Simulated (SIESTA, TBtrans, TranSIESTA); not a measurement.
# 1 layer of CaO(001) between Pb(100) leads: electron transport, first of a series, part 5 of 5

Aim: the trend of the conductance over a series that starts from 1 layer of CaO(001) between Pb(100) leads. The current runs along the third cell vector; the first and last atoms are layers of the leads.

SIESTA 5.4.2, TranSIESTA 5.4.2 and TBtrans 5.4.2; PBE, numerical atomic orbitals (DZP), PseudoDojo norm-conserving files converted to PSML; Green functions with half-infinite leads (the session's first sound run).

So far, transmission at the Fermi level: step 4 (transmission at zero bias, 15 atoms, case layers 1) 0.492; step 6 (16 atoms, case layers 2) 0.0976; step 8 (19 atoms, case layers 3) 0.0244; step 10 (20 atoms, case layers 4) 0.00513; step 12 (23 atoms, case layers 5) 0.00137.

## Step 14: Transmission at zero bias, 24 atoms, case layers 6

This step: PBE, numerical atomic orbitals (DZP), PseudoDojo norm-conserving files converted to PSML; open system by non-equilibrium Green functions (TBtrans 5.4.2).

The input, TBT.fdf:

```
TS.Voltage 0 eV
%block TBT.k
  14 0 0 0.0
  0 14 0 0.0
  0 0 1 0.0
%endblock TBT.k
%block TBT.Contour.line
  from -1.02 eV to 1.02 eV
  delta 0.04 eV
  method mid-rule
%endblock TBT.Contour.line
TBT.T.Bulk true
TBT.DOS.Gf true
TBT.T.Eig 0
TBT.Elecs.Eta 0.0001 eV
%include DEV.fdf
```

Started as:

```sh
OMP_NUM_THREADS=1 mpirun -n 4 tbtrans TBT.fdf > s5.tbt0.out
```

The program printed:

```text
[set-up: chosen lines alone; mixer, timer, moment and ruler lines and repeats of a warning are left out throughout]
                           *  WELCOME TO TBtrans  *
reinit: Reading from file TBT.fdf
reinit: System Label: DEV
tbt: Number of transport k-points = 100
tbt: Electronic temperature (reference)             =  300.0000 K
tbt: No applied bias
tbt:           >> Electrodes <<
tbt: >> Left
tbt:   Chemical shift                               =    0.000000 eV
tbt:   Electronic temperature                       =  300.000000 K
[...]
tbt:   Chemical shift                               =    0.000000 eV
tbt:   Electronic temperature                       =  300.000000 K
tbt:   Electrode self-energy imaginary Eta          =  0.1000E-03 eV
ts:              >> TBtrans contour <<
 Left principal cell is perfect!
 Right principal cell is perfect!
Region (16): [A]-device
  [ 5 -- 20 ]
  [ 1 -- 4 ]
  [ 21 -- 24 ]
  [ 16 -- 20 ]
Region (4): [TRI] device region
tbt: [memory] sum of electrode and sparse: 6.948 MB
tbt: Estimated file size of DEV.TBT.nc: 6.837 MB
[...]
Currents (ensure entire Fermi function window):
Left -> Right, V [V] / I [A]:  0.00000     V /  0.00000     A
Left -> Right, V [V] / P [W]:  0.00000     V /  0.00000     W
```

Elapsed: 44 s, on 4 MPI ranks of Intel Xeon at 2.60GHz (Ice Lake), shared host; peak memory 0.24 GiB.

One spin. Table of transmission by energy, zero at the Fermi level:

energy (eV), transmission and a bar:
```
   -1.000    0.00017 
   -0.920    0.00018 
   -0.800    0.00018 
   -0.720    0.00019 
   -0.600    0.00021 
   -0.520    0.00023 
   -0.440    0.00025 
   -0.320    0.00029 
   -0.240    0.00031 
   -0.160    0.00034 #
   -0.040    0.00038 #
    0.000    0.00040 #
    0.040    0.00042 #
    0.160    0.00049 #
    0.240    0.00056 #
    0.320    0.00066 ##
    0.440    0.00088 ##
    0.520    0.00113 ###
    0.600    0.00147 ####
    0.720    0.00234 #######
    0.800    0.00336 ##########
    0.920    0.00618 ###################
    1.000    0.00947 ##############################
```

The conductance is 4.0e-4 G0, 8.0e-4 times that of the case layers 1. The thermopower is negative, since T(E) rises through the Fermi level. Per area that is a resistance of 4.09 Ω µm².

## Step 15: Self-consistent junction, 0 V, 27 atoms, case layers 7

This step: PBE, numerical atomic orbitals (DZP), PseudoDojo norm-conserving files converted to PSML; open system by non-equilibrium Green functions (TranSIESTA 5.4.2).

System of this step: 7 layers of CaO(001) between Pb(100) leads. The cell holds 27 atoms: 13 Pb, 7 O and 7 Ca. Cell: a = 3.557 Å, b = 3.557 Å, c = 49.480 Å, α = 90.0°, β = 90.0°, γ = 90.0°. Regions: left electrode layer, 4 atoms (4 Pb); scattering region, 19 atoms (5 Pb, 7 O and 7 Ca); right electrode layer, 4 atoms (4 Pb). The structure's axis is c.

Changed here: layers 7.

The input, DEV.fdf:

```
SystemLabel DEV
NumberOfAtoms 27
NumberOfSpecies 3
%block ChemicalSpeciesLabel
  1 82 Pb
  2 8 O
  3 20 Ca
%endblock ChemicalSpeciesLabel
LatticeConstant 1.0 Ang
%block LatticeVectors
  3.556747 0.000000 0.000000
  0.000000 3.556747 0.000000
  0.000000 0.000000 49.480000
%endblock LatticeVectors
AtomicCoordinatesFormat Ang
%block AtomicCoordinatesAndAtomicSpecies
  0.000000 0.000000 1.257500 1
  1.778374 1.778374 3.772500 1
  0.000000 0.000000 6.287500 1
  1.778374 1.778374 8.802500 1
  0.000000 0.000000 11.317500 1
  1.778374 1.778374 13.832500 1
  1.778374 1.778374 16.432500 2
  0.000000 0.000000 16.432500 3
  0.000000 0.000000 18.782500 2
  1.778374 1.778374 18.782500 3
  1.778374 1.778374 21.132500 2
  0.000000 0.000000 21.132500 3
  0.000000 0.000000 23.482500 2
  1.778374 1.778374 23.482500 3
  1.778374 1.778374 25.832500 2
  0.000000 0.000000 25.832500 3
  0.000000 0.000000 28.182500 2
  1.778374 1.778374 28.182500 3
  1.778374 1.778374 30.532500 2
  0.000000 0.000000 30.532500 3
  1.778374 1.778374 33.132500 1
  0.000000 0.000000 35.647500 1
  1.778374 1.778374 38.162500 1
  0.000000 0.000000 40.677500 1
  1.778374 1.778374 43.192500 1
  0.000000 0.000000 45.707500 1
  1.778374 1.778374 48.222500 1
%endblock AtomicCoordinatesAndAtomicSpecies
XC.Functional GGA
XC.Authors PBE
PAO.BasisSize DZP
PAO.EnergyShift 0.01 Ry
PAO.SplitNorm 0.15
Mesh.Cutoff 300 Ry
ElectronicTemperature 300 K
Spin non-polarized
MaxSCFIterations 200
SCF.MustConverge true
SCF.DM.Tolerance 0.002
SCF.H.Tolerance 0.03 eV
TS.SCF.DM.Tolerance 0.0001
TS.SCF.H.Tolerance 2.205e-04 Ry
SCF.Mixer.Method Pulay
SCF.Mixer.Weight 0.05
SCF.Mixer.History 10
WriteMullikenPop 1
%block kgrid.MonkhorstPack
  8 0 0 0.0
  0 8 0 0.0
  0 0 2 0.0
%endblock kgrid.MonkhorstPack
%block TS.Elecs
  Left
  Right
%endblock TS.Elecs
%block TS.Elec.Left
  HS ELEC.TSHS
  DM-init bulk
  chemical-potential Left
  semi-inf-direction -A3
  electrode-position 1
  bulk true
  Eta 0.0001 eV
  Out-of-core true
  tbt.Out-of-core false
%endblock TS.Elec.Left
%block TS.Elec.Right
  HS ELEC.TSHS
  DM-init bulk
  chemical-potential Right
  semi-inf-direction +A3
  electrode-position end -1
  bulk true
  Eta 0.0001 eV
  Out-of-core true
  tbt.Out-of-core false
%endblock TS.Elec.Right
%block TS.ChemPots
  Left
  Right
%endblock TS.ChemPots
%block TS.ChemPot.Left
  mu V/2
  contour.eq
    begin
      C-Left
      T-Left
    end
%endblock TS.ChemPot.Left
%block TS.Contour.C-Left
  part circle
  from -70.0 eV + V/2 to -10 kT + V/2
  points 40
  method g-legendre
%endblock TS.Contour.C-Left
%block TS.Contour.T-Left
  part tail
  from prev to inf
  points 10
  method g-fermi
%endblock TS.Contour.T-Left
%block TS.ChemPot.Right
  mu -V/2
  contour.eq
    begin
      C-Right
      T-Right
    end
%endblock TS.ChemPot.Right
%block TS.Contour.C-Right
  part circle
  from -70.0 eV - V/2 to -10 kT - V/2
  points 40
  method g-legendre
%endblock TS.Contour.C-Right
%block TS.Contour.T-Right
  part tail
  from prev to inf
  points 10
  method g-fermi
%endblock TS.Contour.T-Right
TS.Elecs.Neglect.Principal true
TS.Contours.Eq.Pole 2.5 eV
%block TS.Contours.nEq
  neq
%endblock TS.Contours.nEq
%block TS.Contour.nEq.neq
  part line
  from -|V|/2 - 5 kT to |V|/2 + 5 kT
  delta 0.02 eV
  method mid-rule
%endblock TS.Contour.nEq.neq
Diag.ParallelOverK true
SaveElectrostaticPotential true
DM.UseSaveDM true
SolutionMethod transiesta
TS.Voltage 0 eV
TS.SCF.dQ.Converge false
TS.Contours.nEq.Eta 0.005 eV
```

Started as:

```sh
OMP_NUM_THREADS=1 mpirun -n 4 siesta DEV.fdf > s6.scf0.out
```

The program printed:

```text
[...]
initatomlists: Number of atoms, orbitals, and projectors:     27   388   451
siesta: k-grid: Number of k-points = 77
ts: Voltage                                         =    0.0000 Volts
Attempting to read DM, EDM from TSDE file... Failed...
Attempting to read DM from file... Failed...
InitMesh: MESH = 40 x 40 x 540 = 864000
[...]
iscf     Eharris(eV)        E_KS(eV)     FreeEng(eV)     dDmax    Ef(eV) dHmax(eV)
[...]
ts-scf:   25   -39772.370849   -39772.387685   -39772.387685  0.000739 -3.534736  0.086843
[...]
ts-scf:   27   -39772.404748   -39772.408023   -39772.408023  0.000081 -3.534736  0.007165
ts-q:   181.270    55.251     0.753    55.251     0.729  0.350E-02
ts-scf:   28   -39772.405298   -39772.406655   -39772.406655  0.000035 -3.534736  0.000748
[...]
SCF Convergence by DM+H criterion
max |DM_out - DM_in|         :     0.0000346230
max |H_out - H_in|      (eV) :     0.0007481363
     Q(TS) - Q(dev)          :     0.0035030670
SCF cycle converged after 28 iterations
Total charge                  [Q]  :    294.00350
Excess charge                [dQ]  :  3.50307E-03
siesta:         Total =  -35417.780476
siesta:         Fermi =      -3.534736
Job completed
```

Run time: 4.9 min. Hardware: 4 MPI ranks; peak memory 1.3 GiB.

The open region is not held to a fixed charge; it ends 0.0035 electron over neutrality, which is small. The largest force on an atom between the electrode layers and over 3 Å from them is 1.1 eV/Å, so this geometry lies well off its minimum at this level.

## Step 16: T(E) at 0 V, 27 atoms, case layers 7

This step: PBE, numerical atomic orbitals (DZP), PseudoDojo norm-conserving files converted to PSML; open system by non-equilibrium Green functions (TBtrans 5.4.2).

TBT.fdf is that of step 14.

Started as:

```sh
OMP_NUM_THREADS=1 mpirun -n 4 tbtrans TBT.fdf > s6.tbt0.out
```

The program printed:

```text
[set-up: chosen lines alone; mixer, timer, moment and ruler lines and repeats of a warning are left out throughout]
                           *  WELCOME TO TBtrans  *
reinit: Reading from file TBT.fdf
reinit: System Label: DEV
tbt: Number of transport k-points = 100
tbt: Electronic temperature (reference)             =  300.0000 K
tbt: No applied bias
tbt:           >> Electrodes <<
tbt: >> Left
tbt:   Chemical shift                               =    0.000000 eV
tbt:   Electronic temperature                       =  300.000000 K
[...]
tbt:   Chemical shift                               =    0.000000 eV
tbt:   Electronic temperature                       =  300.000000 K
tbt:   Electrode self-energy imaginary Eta          =  0.1000E-03 eV
ts:              >> TBtrans contour <<
 Left principal cell is perfect!
 Right principal cell is perfect!
Region (19): [A]-device
  [ 5 -- 23 ]
  [ 1 -- 4 ]
  [ 24 -- 27 ]
  [ 20 -- 23 ]
Region (4): [TRI] device region
tbt: [memory] sum of electrode and sparse: 7.539 MB
tbt: Estimated file size of DEV.TBT.nc: 7.615 MB
[...]
Currents (ensure entire Fermi function window):
Left -> Right, V [V] / I [A]:  0.00000     V /  0.00000     A
Left -> Right, V [V] / P [W]:  0.00000     V /  0.00000     W
```

Elapsed: 47 s, on 4 MPI ranks; peak memory 0.22 GiB.

One spin. Transmission against energy, zero at the Fermi level:

```
energy (eV)  transmission
     -1.000        3.5e-5
     -0.960        3.6e-5
     -0.880        3.8e-5
     -0.840        3.8e-5
     -0.800        3.9e-5
     -0.720        4.2e-5
     -0.680        4.4e-5
     -0.640        4.5e-5
     -0.560        5.0e-5
     -0.520        5.3e-5
     -0.440        5.9e-5
     -0.400        6.3e-5
     -0.360        6.6e-5
     -0.280        7.5e-5
     -0.240        7.9e-5
     -0.200        8.4e-5
     -0.120        9.5e-5
     -0.080        1.0e-4
     -0.040        1.1e-4
      0.000        1.2e-4
      0.040        1.3e-4
      0.080        1.4e-4
      0.120        1.5e-4
      0.200        1.8e-4
      0.240        2.1e-4
      0.280        2.3e-4
      0.360        3.0e-4
      0.400        3.4e-4
      0.440        4.0e-4
      0.520        5.7e-4
      0.560        6.9e-4
      0.640       0.00106
      0.680       0.00134
      0.720       0.00174
      0.800       0.00311
      0.840       0.00425
      0.880       0.00579
      0.960       0.00973
      1.000        0.0121
```

The conductance is 1.2e-4 G0, 2.4e-4 times that of the case layers 1. The thermopower is negative, since T(E) rises through the Fermi level. Per area that is a resistance of 13.7 Ω µm².

## Step 17: The series together

The series side by side:

```
    case  conductance (G₀)
layers 1            0.4971
layers 2           0.09670
layers 3           0.02426
layers 4          0.005120
layers 5          0.001369
layers 6           3.99e-4
layers 7           1.19e-4
```

The runs together. The transmission by energy, zero at the Fermi level:

```
energy (eV)  layers 1  layers 2  layers 3  layers 5  layers 6  layers 7
     -1.000     0.422    0.0926    0.0270    7.8e-4    1.7e-4    3.5e-5
     -0.840     0.509    0.0999    0.0258    8.2e-4    1.8e-4    3.8e-5
     -0.800     0.513    0.0957    0.0249    8.2e-4    1.8e-4    3.9e-5
     -0.720     0.446    0.0888    0.0239    8.5e-4    1.9e-4    4.2e-5
     -0.600     0.455    0.0782    0.0212    8.8e-4    2.1e-4    4.7e-5
     -0.560     0.438    0.0786    0.0217    9.1e-4    2.1e-4    5.0e-5
     -0.440     0.476    0.0938    0.0261   0.00105    2.5e-4    5.9e-5
     -0.280     0.487     0.102    0.0273   0.00119    3.0e-4    7.5e-5
     -0.160     0.503     0.110    0.0458   0.00149    3.4e-4    9.0e-5
     -0.120     0.506     0.120    0.0281   0.00131    3.5e-4    9.5e-5
      0.000     0.492    0.0976    0.0244   0.00137    4.0e-4    1.2e-4
      0.160     0.514    0.0725    0.0191   0.00146    4.9e-4    1.7e-4
      0.280     0.440    0.0658    0.0175   0.00161    6.1e-4    2.3e-4
      0.440     0.404    0.0664    0.0176   0.00197    8.8e-4    4.0e-4
      0.560     0.433    0.0649    0.0204   0.00248   0.00128    6.9e-4
      0.720     0.449    0.0567    0.0174   0.00347   0.00234   0.00174
      0.840     0.445    0.0551    0.0178   0.00468   0.00407   0.00425
      1.000     0.431    0.0634    0.0200   0.00754   0.00947    0.0121
```

## Step 18: The series

This step: conductance over a series of junctions (SIESTA post-processed).

The members are gathered to read the trend.

Table of conductance by layers:

```
layers  conductance (G0 = 2e²/h, a cell)
  1.00                             0.497
  2.00                            0.0967
  3.00                            0.0243
  4.00                           0.00512
  5.00                           0.00137
  6.00                            4.0e-4
  7.00                            1.2e-4
```

## Step 19: What came out

```json
{
  "conductance, layers 1": "0.497 G₀",
  "conductance, layers 7": "1.2e-4 G₀"
}
```

What this shows: The conductance goes from 0.497 to 1.2e-4 G0 as the number of layers goes from 1 to 7, falling at every step. Past the first member it decays as exp(−βx) with β = 1.35 per layer. By hand from the second and last members: ln(0.0967 / 1.2e-4) / (7 − 2) = 1.34. In the case layers 1 the junction passes 33 % of what the lead's channels allow. The geometry stands as built, unrelaxed. The transverse mesh and the energy step were not refined, so the conductance is not shown to be converged. TranSIESTA warns that the electrodes have fewer than the 20 k-points along the current that it recommends. The film is strained to the lead's lattice, with one termination and registry. Spin-orbit coupling is left out. Of the session's 25 records, 9 are not shown: repeated electrode runs and relaxations, cycles of the same form as earlier ones, some side tests of settings, or summaries that rest on unsound runs.

[Logs are printed without paths, hosts, clocks, repeated set-up lines and the standing remarks that a program may print on its own settings, such as how far it seeks lower states.]

[Hosts, paths, dates, database ids (printed as entryN), source tags and the programs' standing remarks are cut or masked in the printed files.]

[The hand estimate by Mott's formula is printed only where it lies within 25 % of the full integral.]
